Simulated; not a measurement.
Computed results, one entry a study.

```
! title: Surface bands of Al(110), 19 layers
! method: plane-wave DFT, PBEsol, built-in PAW
! program: unnamed code
! settings of one run: cutoff 420 eV, 10×14×1 k-mesh, Fermi-Dirac occupations, smearing width 0.05 eV, surface Al(110), 19 layers
! cost: 3 runs, 19 min in all on 2 threads of AMD EPYC 7R43, shared host (the runs of this entry)
! notes: The program’s warnings: xc potential rough in thin density. The in-plane lattice is held at a typed value, so part of the relaxation answers the strain against the functional’s own lattice constant. Image-potential states are missing at this level, since the potential falls off too fast in the vacuum.
! work function: 4.13 eV
! surface-weighted level nearest the Fermi level at S: -0.157 eV
CELL_PARAMETERS angstrom
4.05000 0.00000 0.00000
0.00000 2.86378 0.00000
0.00000 0.00000 43.77404
ATOMIC_POSITIONS crystal
Al 0.00000 0.00000 0.20898
Al 0.50000 0.50000 0.23863
Al 0.00000 0.00000 0.27226
Al 0.50000 0.50000 0.30373
Al 0.00000 0.00000 0.33645
Al 0.50000 0.50000 0.36916
Al 0.00000 0.00000 0.40187
Al 0.50000 0.50000 0.43458
Al 0.00000 0.00000 0.46729
Al 0.50000 0.50000 0.50000
Al 0.00000 0.00000 0.53271
Al 0.50000 0.50000 0.56542
Al 0.00000 0.00000 0.59813
Al 0.50000 0.50000 0.63084
Al 0.00000 0.00000 0.66355
Al 0.50000 0.50000 0.69627
Al 0.00000 0.00000 0.72774
Al 0.50000 0.50000 0.76137
Al 0.00000 0.00000 0.79102
```

[Logs are printed without paths, hosts, clocks, repeated set-up lines and the standing remarks that a program may print on its own settings, such as how far it seeks lower states.]

[Hosts, paths, dates, database ids (printed as entryN), source tags and the programs' standing remarks are cut or masked in the printed files.]

[Maps of the electrostatic potential energy from the program leave out the sawtooth potential of an applied field or a dipole correction, so their vacuum need not be flat; planar profiles and work functions include it.]
